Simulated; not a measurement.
Planning a run of the program on SnS (puckered monolayer (GeS type)). The input:

```yaml
crystal:
  lattice:
    - [4.3204508104, 0.0, 0.0]
    - [0.0, 4.0691825587, 0.0]
    - [0.0, 0.0, 28.9]
  atoms:
    - { symbol: Sn, position: [0.0908277347, 0.0, 0.5493974955] }
    - { symbol: S, position: [0.5091722653, 0.5, 0.5394904104] }
    - { symbol: Sn, position: [0.5908277347, 0.5, 0.4506025045] }
    - { symbol: S, position: [0.0091722653, 0.0, 0.4605095896] }
  periodic: [true, true, false]
kpoints:
  mp_grid: { grid: [6, 6, 1] }
hamiltonian:
  xc: pbe
  pseudopotentials: { kind: paw, paw: { folder: soft_1 } }
scf:
  occupations: { method: fixed }
  convergence: { dr2_threshold: 1.0e-10 }
gw:
  n_empty_bands: 1331
  ecut_chi: 110.0
  qp_bands: [v2, c2]
  qp_kpoints: band_edges
  screening: { model: contour_deformation }
```

```sh
dft run input.yaml --threads 3 --pin off --max-ram 92160MiB --backend cuda --events-out ev --progress --plain --runs-dir out --devices 1 --max-vram 13GiB
```

Q: Estimate wall time and host memory on 1 × NVIDIA H100 80GB HBM3 (shared by 6 runs) with 3 threads of AMD EPYC 7R13 (Zen 3), shared host.

It took 2.6 min; on shared hardware allow 79 s to 5.3 min. Peak host memory was 8.4 GiB. The sizes that set the cost: 9895 plane waves a state, 16 irreducible k points, 1351 bands summed, 1329 plane waves in the screening and 11 SCF cycles.

The screening grows as filled bands × empty bands × pairs of k points, times the square of the screening basis for the matrix.

[Paths, hosts, dates, memory and timing lines, banners, echoed tables and standing remarks are left out of the program output.]

[Logs are printed without paths, hosts, clocks, repeated set-up lines and the standing remarks that a program may print on its own settings, such as how far it seeks lower states.]

[Runs of the session that timed out or met a known fault of the program may be left out.]

[Cells called generated may have been cut or substituted from an entry of the Crystallography Open Database or the Materials Project.]

[Hosts, paths, dates, database ids (printed as entryN), source tags and the programs' standing remarks are cut or masked in the printed files.]
